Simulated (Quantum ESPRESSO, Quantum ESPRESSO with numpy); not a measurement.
# Zn4SeS3 (ordered alloy, x = 0.25, cubic ordering, run in its primitive cell, cell built by hand): band edges, effective masses and transport, part 6 of 6

Aim: where do the bands of Zn4SeS3 (ordered alloy, x = 0.25, cubic ordering, run in its primitive cell, cell built by hand) have their extrema, how heavy are electrons and holes, and what Seebeck coefficient follows?

Quantum ESPRESSO 7.5; DFT PBEsol, scalar-relativistic, plane waves, GBRV ultrasoft pseudopotentials.

So far, gap on the ground-state mesh (eV): step 2 (a first look on a coarse mesh) 1.75; step 3 (relaxing cell and atoms, occupations fixed, SCF threshold …) 1.80. The relaxed cell has a = 5.420 Å (conventional setting).

The structure was built from a prototype and need not be the compound's stable phase.

## Step 7: Curvature at the band edges

Central differences along 13 directions give the curvature at each extremum. Two step lengths are used, which the caption names.

File bands.in:

```
 &control
  verbosity = 'high'
    calculation='bands',
    prefix='x',
    outdir='./tmp',
    pseudo_dir='./pseudo',
 /
 &system
  nbnd = 66
    ibrav=0,
    nat=8,
    ntyp=3,
    ecutwfc=45.0,
    ecutrho=270.0,
    occupations='fixed',
 /
 &electrons
  diago_full_acc = .true.
  diago_thr_init = 1.0d-9
    conv_thr=1.0d-12,
    mixing_beta=0.7,
    electron_maxstep=100,
 /
ATOMIC_SPECIES
 Se     78.9710  Se.upf
 S      32.0600  S.upf
 Zn     65.3800  Zn.upf
CELL_PARAMETERS angstrom
     5.419668056    0.000000000    0.000000000
     0.000000000    5.419668056    0.000000000
     0.000000000    0.000000000    5.419668056
ATOMIC_POSITIONS crystal
 Se     0.000000000   0.000000000   0.000000000
 S      0.000000000   0.500000000   0.500000000
 S      0.500000000   0.000000000   0.500000000
 S      0.500000000   0.500000000   0.000000000
 Zn     0.256587830   0.256587830   0.256587830
 Zn     0.256587830   0.743412170   0.743412170
 Zn     0.743412170   0.256587830   0.743412170
 Zn     0.743412170   0.743412170   0.256587830
K_POINTS crystal
 106
   0.000000000  0.000000000  0.000000000 1
   0.006900536  0.000000000  0.000000000 1
   0.000000000  0.006900536  0.000000000 1
   0.000000000  0.000000000  0.006900536 1
   0.004879416  0.004879416  0.000000000 1
   0.004879416 -0.004879416  0.000000000 1
   0.004879416  0.000000000  0.004879416 1
   0.004879416  0.000000000 -0.004879416 1
      [... 98 more points cut here ...]
```

On the command line:

```console
$ OMP_NUM_THREADS=1 mpirun -n 4 pw.x -nk 4 -in bands.in > bands.out
```

The log of the run:

```text
[banner, memory and clock lines left out]
Program PWSCF v.7.5

     Atomic positions and unit cell read from directory:
     ./tmp/x.save/

     Message from routine setup:
     using ibrav=0 with symmetry is DISCOURAGED, use correct ibrav instead

     G-vector sticks info

     bravais-lattice index     =            0
     lattice parameter (alat)  =      10.2417  a.u.
     unit-cell volume          =    1074.2730 (a.u.)^3
     number of atoms/cell      =            8
     number of atomic types    =            3
     number of electrons       =       104.00
     number of Kohn-Sham states=           66
     kinetic-energy cutoff     =      45.0000  Ry
     charge density cutoff     =     270.0000  Ry
     Exchange-correlation= SLA  PW   PSX  PSC
                           (   1   4  10   8   0   0   0)

     celldm(1)=  10.241688  celldm(2)=   0.000000  celldm(3)=   0.000000
     celldm(4)=   0.000000  celldm(5)=   0.000000  celldm(6)=   0.000000

     crystal axes: (cart. coord. in units of alat)
               a(1) = (   1.000000   0.000000   0.000000 )
               a(2) = (   0.000000   1.000000   0.000000 )
               a(3) = (   0.000000   0.000000   1.000000 )

     reciprocal axes: (cart. coord. in units 2 pi/alat)
               b(1) = (  1.000000  0.000000  0.000000 )
               b(2) = (  0.000000  1.000000  0.000000 )
               b(3) = (  0.000000  0.000000  1.000000 )

     PseudoPot. # 1 for Se read from file:
     ./pseudo/Se.upf
     Pseudo is Ultrasoft + core correction, Zval =  6.0
     Using radial grid of  877 points,  6 beta functions with:
                l(1) =   0
                l(2) =   0
                l(3) =   1
                l(4) =   1
                l(5) =   2
                l(6) =   2
     Q(r) pseudized with  8 coefficients,  rinner =    1.300   1.300   1.300
                                                       1.300   1.300

     PseudoPot. # 2 for S  read from file:
     ./pseudo/S.upf
     Pseudo is Ultrasoft + core correction, Zval =  6.0
     Using radial grid of  907 points,  6 beta functions with:
                l(1) =   0
                l(2) =   0
                l(3) =   1
                l(4) =   1
                l(5) =   2
                l(6) =   2
     Q(r) pseudized with  8 coefficients,  rinner =    1.300   1.300   1.300
                                                       1.300   1.300

     PseudoPot. # 3 for Zn read from file:
     ./pseudo/Zn.upf
     Pseudo is Ultrasoft, Zval = 20.0
     Using radial grid of  943 points,  6 beta functions with:
                l(1) =   0
                l(2) =   0
                l(3) =   1
                l(4) =   1
                l(5) =   2
                l(6) =   2
     Q(r) pseudized with  8 coefficients,  rinner =    1.100   1.100   1.100
                                                       1.100   1.100

     atomic species   valence    mass     pseudopotential
     Se                6.00    78.97100     Se( 1.00)
     S                 6.00    32.06000     S ( 1.00)
     Zn               20.00    65.38000     Zn( 1.00)

     24 Sym. Ops. (no inversion) found

   Cartesian axes

     site n.     atom                  positions (alat units)
         1        Se     tau(   1) = (   0.0000000   0.0000000   0.0000000  )
         2        S      tau(   2) = (   0.0000000   0.5000000   0.5000000  )
         3        S      tau(   3) = (   0.5000000   0.0000000   0.5000000  )
         4        S      tau(   4) = (   0.5000000   0.5000000   0.0000000  )
         5        Zn     tau(   5) = (   0.2565878   0.2565878   0.2565878  )
         6        Zn     tau(   6) = (   0.2565878   0.7434122   0.7434122  )
         7        Zn     tau(   7) = (   0.7434122   0.2565878   0.7434122  )
         8        Zn     tau(   8) = (   0.7434122   0.7434122   0.2565878  )

   Crystallographic axes

     site n.     atom                  positions (cryst. coord.)
         1        Se     tau(   1) = (  0.0000000  0.0000000  0.0000000  )
         2        S      tau(   2) = (  0.0000000  0.5000000  0.5000000  )
         3        S      tau(   3) = (  0.5000000  0.0000000  0.5000000  )
         4        S      tau(   4) = (  0.5000000  0.5000000  0.0000000  )
         5        Zn     tau(   5) = (  0.2565878  0.2565878  0.2565878  )
         6        Zn     tau(   6) = (  0.2565878  0.7434122  0.7434122  )
         7        Zn     tau(   7) = (  0.7434122  0.2565878  0.7434122  )
         8        Zn     tau(   8) = (  0.7434122  0.7434122  0.2565878  )

     number of k points=   106
                       cart. coord. in units 2pi/alat
        k(    1) = (   0.0000000   0.0000000   0.0000000), wk =   0.0188679
        k(    2) = (   0.0069005   0.0000000   0.0000000), wk =   0.0188679
        k(    3) = (   0.0000000   0.0069005   0.0000000), wk =   0.0188679
        k(    4) = (   0.0000000   0.0000000   0.0069005), wk =   0.0188679
        k(    5) = (   0.0048794   0.0048794   0.0000000), wk =   0.0188679
        k(    6) = (   0.0048794  -0.0048794   0.0000000), wk =   0.0188679
        [...]

                       cryst. coord.
        k(    1) = (   0.0000000   0.0000000   0.0000000), wk =   0.0188679
        k(    2) = (   0.0069005   0.0000000   0.0000000), wk =   0.0188679
        k(    3) = (   0.0000000   0.0069005   0.0000000), wk =   0.0188679
        k(    4) = (   0.0000000   0.0000000   0.0069005), wk =   0.0188679
        k(    5) = (   0.0048794   0.0048794   0.0000000), wk =   0.0188679
        k(    6) = (   0.0048794  -0.0048794   0.0000000), wk =   0.0188679
        [...]

     Dense  grid:    80581 G-vectors     FFT dimensions: (  54,  54,  54)

     Smooth grid:    43819 G-vectors     FFT dimensions: (  45,  45,  45)

     Dynamical RAM for                 wfc:       5.51 MB

     Dynamical RAM for     wfc (w. buffer):       5.51 MB

     Dynamical RAM for           str. fact:       3.69 MB

     Dynamical RAM for           local pot:       0.00 MB

     Dynamical RAM for          nlocal pot:      12.03 MB

     Dynamical RAM for                qrad:       3.96 MB

     Dynamical RAM for          rho,v,vnew:       7.29 MB

     Dynamical RAM for           G-vectors:       4.95 MB

     Dynamical RAM for          h,s,v(r/c):       0.80 MB

     Dynamical RAM for          <psi|beta>:       0.15 MB

     Dynamical RAM for                 psi:      11.03 MB

     Dynamical RAM for                hpsi:      11.03 MB

     Dynamical RAM for                spsi:      11.03 MB

     Dynamical RAM for      wfcinit/wfcrot:      11.13 MB

     Dynamical RAM for           addusdens:      59.33 MB

     The potential is recalculated from file :
     ./tmp/x.save/charge-density

     Starting wfcs are   68 randomized atomic wfcs

     Band Structure Calculation
     Davidson diagonalization with overlap

     Computing kpt #:     1  of    27 on this pool

     Computing kpt #:     2  of    27 on this pool

     Computing kpt #:     3  of    27 on this pool

     Computing kpt #:     4  of    27 on this pool

     Computing kpt #:     5  of    27 on this pool

     Computing kpt #:     6  of    27 on this pool

     Computing kpt #:     7  of    27 on this pool

     Computing kpt #:     8  of    27 on this pool

     Computing kpt #:     9  of    27 on this pool

     Computing kpt #:    10  of    27 on this pool

     Computing kpt #:    11  of    27 on this pool

     Computing kpt #:    12  of    27 on this pool

     Computing kpt #:    13  of    27 on this pool

     Computing kpt #:    14  of    27 on this pool

     Computing kpt #:    15  of    27 on this pool

     Computing kpt #:    16  of    27 on this pool

[...]
Computing kpt #:    20  of    27 on this pool

     Computing kpt #:    21  of    27 on this pool

     Computing kpt #:    22  of    27 on this pool

     Computing kpt #:    23  of    27 on this pool

     Computing kpt #:    24  of    27 on this pool

     Computing kpt #:    25  of    27 on this pool

     Computing kpt #:    26  of    27 on this pool

     Computing kpt #:    27  of    27 on this pool

     ethr =  1.00E-09,  avg # of iterations = 70.8

     End of band structure calculation

          k = 0.0000 0.0000 0.0000 (  5449 PWs)   bands (ev):

  -117.8145-117.8145-117.8145-117.8145 -72.1522 -72.1520 -72.1520 -72.1520
   -72.1390 -72.1390 -72.1389 -72.1389 -72.1389 -72.1388 -72.1388 -72.1388
    -6.4514  -5.1796  -5.1796  -5.1340   0.3427   0.3427   0.3427   0.3976
     0.3976   0.3976   0.7276   0.7276   0.7276   0.7483   0.7483   0.7483
     0.8906   0.8906   0.9653   0.9653   0.9653   1.0735   1.1213   1.1213
     2.1568   2.1568   2.1568   4.4785   4.4785   4.4785   4.6822   4.6822
     4.6822   6.9550   6.9550   6.9550   8.7545   9.8016  10.1209  10.1209
    10.7250  10.7250  10.7250  13.0662  13.0662  13.0662  17.6996  17.6996
    17.6996  18.1662

          k = 0.0069 0.0000 0.0000 (  5449 PWs)   bands (ev):

  -117.8145-117.8145-117.8145-117.8145 -72.1522 -72.1520 -72.1520 -72.1520
   -72.1390 -72.1390 -72.1389 -72.1389 -72.1389 -72.1388 -72.1388 -72.1388
    -6.4513  -5.1797  -5.1796  -5.1341   0.3427   0.3428   0.3428   0.3976
     0.3976   0.3976   0.7276   0.7276   0.7276   0.7483   0.7483   0.7483
     0.8906   0.8906   0.9653   0.9653   0.9653   1.0735   1.1212   1.1214
     2.1568   2.1568   2.1575   4.4782   4.4784   4.4784   4.6819   4.6822
     4.6822   6.9534   6.9546   6.9546   8.7561   9.8023  10.1213  10.1217
    10.7252  10.7257  10.7257  13.0654  13.0667  13.0667  17.6980  17.6980
    17.6983  18.1674

          k = 0.0000 0.0069 0.0000 (  5449 PWs)   bands (ev):

  -117.8145-117.8145-117.8145-117.8145 -72.1522 -72.1520 -72.1520 -72.1520
   -72.1390 -72.1390 -72.1389 -72.1389 -72.1389 -72.1388 -72.1388 -72.1388
    -6.4513  -5.1797  -5.1796  -5.1341   0.3427   0.3428   0.3428   0.3976
[...]
17.6983  18.1674

          k = 0.0000 0.0000 0.0069 (  5449 PWs)   bands (ev):

  -117.8145-117.8145-117.8145-117.8145 -72.1522 -72.1520 -72.1520 -72.1520
[...]
10.7252  10.7257  10.7257  13.0654  13.0667  13.0667  17.6980  17.6980
    17.6983  18.1674

     [... levels at further points cut ...]
          k = 0.0149-0.0149-0.0149 (  5455 PWs)   bands (ev):

  -117.8145-117.8145-117.8145-117.8145 -72.1522 -72.1520 -72.1520 -72.1520
   -72.1390 -72.1390 -72.1389 -72.1389 -72.1389 -72.1388 -72.1388 -72.1388
    -6.4497  -5.1804  -5.1804  -5.1349   0.3433   0.3433   0.3433   0.3976
     0.3979   0.3979   0.7271   0.7271   0.7273   0.7478   0.7481   0.7481
     0.8906   0.8906   0.9651   0.9651   0.9651   1.0731   1.1209   1.1209
     2.1598   2.1601   2.1601   4.4749   4.4749   4.4812   4.6759   4.6826
     4.6826   6.9276   6.9525   6.9525   8.7768   9.8114  10.1289  10.1289
    10.7328  10.7328  10.7329  13.0628  13.0705  13.0705  17.6719  17.6719
    17.6924  18.1822

     XML data file, pseudopotentials, collected wavefunctions
```

It took 3.8 min on 4 MPI ranks of Arm Neoverse V1, shared host; peak memory 0.12 GiB; 15 min of CPU time.

This step gave:

```
gap                             : 1.800 eV
least direct gap at the extrema : 1.800 eV
```

Principal masses from central differences at 0.008 and 0.03 1/Å; none where several bands meet, where no mass tensor could be fitted or where the gap at the point is too small for a parabola; 0.04 and 0.08 1/Å away from Γ, extrapolated to zero step, since the plane-wave count jumps with k. Band extrema:

```csv
band,point,k1,k2,k3,valleys in the zone,degeneracy,E - E_VBM (eV),direct gap there (eV),m1 (m_e),m2 (m_e),m3 (m_e),DOS mass of one valley (m_e),conductivity mass (m_e),non-parabolicity (1/eV)
conduction,Γ,0,0,0,1,1,1.8,1.8,0.151,0.151,0.151,0.151,0.151,-
valence,Γ,0,0,0,1,3,0,1.8,-,-,-,-,-,-
```

Cartesian directions of the cell. Directional masses, by row:

```csv
band,point,branch from the edge,offset from the edge (eV),m along 100 (m_e),m along 010 (m_e),m along 001 (m_e),m along 110 (m_e),m along 101 (m_e),m along 011 (m_e),m along 111 (m_e)
conduction,Γ,1,0,0.151,0.151,0.151,0.151,0.151,0.151,0.151
valence,Γ,1,0,0.638,0.638,0.638,3.28,3.28,3.28,1.38
valence,Γ,2,0,0.638,0.638,0.638,0.637,0.637,0.637,1.38
valence,Γ,3,0,0.157,0.157,0.157,0.131,0.131,0.131,0.124
```

The band alignment (eV, zero at the valence-band maximum):

```csv
,energy (eV)
conduction Γ,1.80
valence Γ,0.00
valence Γ,0.00
valence Γ,0.00
```

The refined gap is 1.800 eV, within a few meV of the value on the ground-state mesh. The valence top is threefold here, which spin–orbit coupling would split.

## Step 8: Transport from the interpolated bands

The bands are interpolated by star functions and summed on a fine mesh. With rigid bands and one relaxation time τ, the Seebeck coefficient is free of τ and the conductivities scale with it.

This step: DFT PBEsol, scalar-relativistic, plane waves, GBRV ultrasoft pseudopotentials (Quantum ESPRESSO with numpy post-processing).

This step gave:

| Property | Result |
| --- | --- |
| hole density-of-states mass at 300 K | 1.77 m_e, all valleys |
| electron density-of-states mass at 300 K | 0.157 m_e, all valleys; rough where light |
| gap used | 1.800 eV |

Rigid bands, constant relaxation time; rows that the mesh does not resolve are left out; x, y and z agree. Transport, by row, the first 40 of 44 rows:

```csv
T (K),"doping (cm^-3, + holes)",mu - E_VBM (eV),S x (uV/K),sigma/tau x (1/(Ω m s)),kappa_e/tau x (W/(m K s)),S² sigma/tau x (W/(m K² s)),"R_H, B along z (cm³/C)",Lorenz number (1e-8 V²/K²),conductivity mass (m_e),minority/majority carriers,mean S with tau ~ 1/DOS (uV/K)
300,-1.00e21,2.944,-17.9,5.73e19,4.41e14,1.84e10,-0.00549,2.57,0.492,2.00e-51,20.9
300,-3.00e20,2.495,-16.6,2.55e19,1.87e14,7.04e9,-0.0203,2.44,0.331,2.40e-43,1.9
300,-1.00e20,2.199,-25.5,1.15e19,8.32e13,7.49e9,-0.0622,2.41,0.245,6.60e-38,-9.3
300,-3.00e19,2,-51.6,4.27e18,2.99e13,1.13e10,-0.209,2.34,0.198,5.00e-34,-29.6
300,-1.00e18,1.793,-257.5,1.70e17,9.70e11,1.13e10,-6.27,1.9,0.166,4.40e-29,-213.6
300,-1.00e17,1.729,-451,1.72e16,9.53e10,3.50e9,-62.5,1.85,0.164,5.30e-27,-404.6
300,1.00e17,0.1649,790.3,3.79e15,2.14e10,2.37e9,72.7,1.88,0.743,5.40e-27,722.5
300,1.00e18,0.1052,592.1,3.79e16,2.14e11,1.33e10,7.27,1.88,0.744,5.40e-29,524.5
300,3.00e18,0.0766,497.7,1.14e17,6.42e11,2.81e10,2.42,1.88,0.744,6.00e-30,430.9
300,1.00e19,0.0447,394.9,3.78e17,2.14e12,5.90e10,0.721,1.88,0.745,5.20e-31,330.5
300,3.00e19,0.0141,302.7,1.13e18,6.42e12,1.04e11,0.237,1.89,0.747,5.30e-32,244.3
300,1.00e20,-0.0246,205.8,3.75e18,2.18e13,1.59e11,0.0685,1.94,0.752,3.60e-33,160.2
300,3.00e20,-0.074,127.1,1.12e19,7.02e13,1.80e11,0.0215,2.1,0.757,1.80e-34,90.9
300,1.00e21,-0.1688,65.8,3.67e19,2.48e14,1.59e11,0.00613,2.25,0.769,1.30e-36,47.4
600,-3.00e20,2.488,-31.2,2.53e19,3.67e14,2.47e10,-0.0204,2.41,0.334,8.30e-22,1.6
600,-1.00e20,2.191,-52.4,1.13e19,1.57e14,3.10e10,-0.0626,2.32,0.25,7.90e-19,-18.3
600,-3.00e19,1.986,-99.1,4.12e18,5.29e13,4.05e10,-0.21,2.14,0.205,1.40e-16,-59.6
600,-1.00e19,1.872,-166.1,1.50e18,1.77e13,4.15e10,-0.629,1.96,0.188,3.70e-15,-122.3
600,-3.00e18,1.787,-257.8,4.68e17,5.24e12,3.11e10,-2.1,1.87,0.181,6.50e-14,-210.5
600,-1.00e18,1.723,-348.6,1.58e17,1.73e12,1.92e10,-6.3,1.83,0.179,6.70e-13,-299.9
600,-1.00e17,1.601,-545.2,1.58e16,1.73e11,4.71e9,-63,1.82,0.178,7.10e-11,-495.8
600,1.00e17,0.3924,882.3,3.71e15,4.11e10,2.89e9,65,1.85,0.76,7.20e-11,829.6
600,1.00e18,0.2733,683.9,3.71e16,4.11e11,1.73e10,6.5,1.85,0.76,7.20e-13,631.3
600,3.00e18,0.2163,589.3,1.11e17,1.23e12,3.86e10,2.17,1.85,0.76,7.90e-14,536.8
600,1.00e19,0.1535,485.8,3.70e17,4.11e12,8.74e10,0.649,1.85,0.761,7.10e-15,433.6
600,3.00e19,0.0952,391.9,1.11e18,1.24e13,1.71e11,0.216,1.86,0.761,7.60e-16,340.7
600,1.00e20,0.0275,290.5,3.70e18,4.16e13,3.12e11,0.0639,1.88,0.763,6.20e-17,242.2
600,3.00e20,-0.0444,202.4,1.10e19,1.28e14,4.52e11,0.0208,1.93,0.766,5.10e-18,159.3
600,1.00e21,-0.1563,117.6,3.63e19,4.52e14,5.02e11,0.00594,2.08,0.777,1.80e-19,84.3
900,-3.00e20,2.476,-47.9,2.50e19,5.45e14,5.73e10,-0.0205,2.42,0.338,1.80e-14,0.3
900,-1.00e20,2.175,-78.3,1.10e19,2.20e14,6.72e10,-0.0631,2.23,0.257,2.60e-12,-30.4
900,-3.00e19,1.961,-139.3,3.92e18,7.14e13,7.61e10,-0.212,2.02,0.216,1.30e-10,-89.2
900,-1.00e19,1.831,-216.1,1.40e18,2.40e13,6.56e10,-0.636,1.9,0.201,2.20e-9,-164.2
900,-3.00e18,1.72,-312.6,4.33e17,7.18e12,4.23e10,-2.12,1.84,0.195,3.00e-8,-259.4
900,-1.00e18,1.629,-405.1,1.46e17,2.39e12,2.39e10,-6.36,1.82,0.193,2.90e-7,-351.3
900,-1.00e17,1.448,-602.4,1.46e16,2.40e11,5.31e9,-63.6,1.82,0.193,3.00e-5,-548.5
900,1.00e17,0.641,935.4,3.64e15,6.26e10,3.18e9,61.2,1.91,0.774,3.00e-5,872.3
900,1.00e18,0.4623,737.3,3.64e16,6.02e11,1.98e10,6.13,1.84,0.775,3.00e-7,685.7
900,3.00e18,0.377,642.6,1.09e17,1.81e12,4.51e10,2.04,1.84,0.775,3.30e-8,591.2
900,1.00e19,0.2832,539,3.64e17,6.02e12,1.06e11,0.612,1.84,0.775,3.00e-9,487.7
```

Mean of the diagonal. The Seebeck coefficient by p-type doping:

```csv
p-type doping (cm^-3),300 K (μV/K),600 K (μV/K),900 K (μV/K)
1.0e17,790,882,935
1.0e18,592,684,737
3.0e18,498,589,643
1.0e19,395,486,539
3.0e19,303,392,445
1.0e20,206,290,342
3.0e20,127,202,251
1.0e21,65.8,118,159
```

The density of states has structure finer than the step of the table below, so its rows give means over 0.1 eV, whole bins alone (the curve runs from -1.5 to 3.28 eV). Peaks (eV: height): -1.48: 8.11, -1.18: 7.61, -0.76: 8.40.

Table of density of states by energy, zero at the valence-band maximum; means over each step:

```csv
energy (eV),density of states (states/eV/cell)
-1.4,5.90
-1.3,5.27
-1.2,6.48
-1.1,4.38
-1.0,3.91
-0.9,4.42
-0.8,6.37
-0.7,6.10
-0.6,3.44
-0.5,3.00
-0.4,2.71
-0.3,2.00
-0.2,1.59
-0.1,1.06
0.0,0.209
0.1,0
0.2,0
0.3,0
0.4,0
0.5,0
0.6,0
0.7,0
0.8,0
0.9,0
1.0,0
1.1,0
1.2,0
1.3,0
1.4,0
1.5,0
1.6,0
1.7,0
1.8,0.00505
1.9,0.0237
2.0,0.0401
2.1,0.0538
2.2,0.0723
2.3,0.0985
2.4,0.120
2.5,0.147
2.6,0.179
2.7,0.215
2.8,0.261
2.9,0.375
3.0,0.660
3.1,1.22
3.2,1.86
```

Settings: bands on 10×10×10 points, 416 star functions (5 a point), sums on 70×70×70; no shift of the gap.

The thermal density-of-states mass of electrons, 0.16 mₑ, agrees with 0.15 mₑ from the curvature and the valley count.

## Step 9: Summary of results

```
gap                                                      : 1.800 eV, direct
valence-band maximum                                     : Γ
conduction-band minimum                                  : Γ
electron masses (mₑ)                                     : 0.151, 0.151, 0.151
hole masses along [100], from the top branch down (mₑ)   : 0.638, 0.638, 0.157
hole masses along [111], from the top branch down (mₑ)   : 1.38, 1.38, 0.124
Seebeck coefficient at 300 K, p-type 1e19 cm⁻³ (x, y, z) : 395, 395, 395 µV/K
```

Zn4SeS3 (ordered alloy, x = 0.25, cubic ordering, run in its primitive cell, cell built by hand) has a direct gap of 1.80 eV at this level, from Γ to Γ, with conductivity masses of 0.15 mₑ (from the curvature) for electrons and 0.74 mₑ (thermal average) for holes. The conduction valley is nearly isotropic. The valence top is 3-fold degenerate, so holes have several branches whose masses depend on direction. Spin–orbit coupling, left out here, would split a branch off, which lowers the hole density of states and the p-type Seebeck coefficient. At 1e20 cm⁻³ and 300 K the power factor over τ is larger for holes, by a factor of 21; equal relaxation times are assumed, which favours heavy bands. In a two-band k·p picture mₑ/m* = 1 + E_P/E_g, which gives a Kane energy of 10 eV: the mass scales with the gap, so a level that opens the gap makes the electrons heavier. Between 1e17 and 1e18 cm⁻³ the Seebeck coefficient of holes falls by 198 µV/K, the (k/e) ln 10 = 198 µV/K a decade of a non-degenerate gas. Semilocal functionals usually give gaps that are too small, and light masses that are too light along with them. Spin–orbit coupling is left out, which can shift and split bands of the heavier elements. One small ordered cell stands for the alloy; a random alloy has other splittings and another bowing.

[Launcher and loader lines and one remark on files are left out of these logs.]

[Logs are printed without paths, hosts, clocks, repeated set-up lines and the standing remarks that a program may print on its own settings, such as how far it seeks lower states.]

[Hosts, paths, dates, database ids (printed as entryN), source tags and the programs' standing remarks are cut or masked in the printed files.]
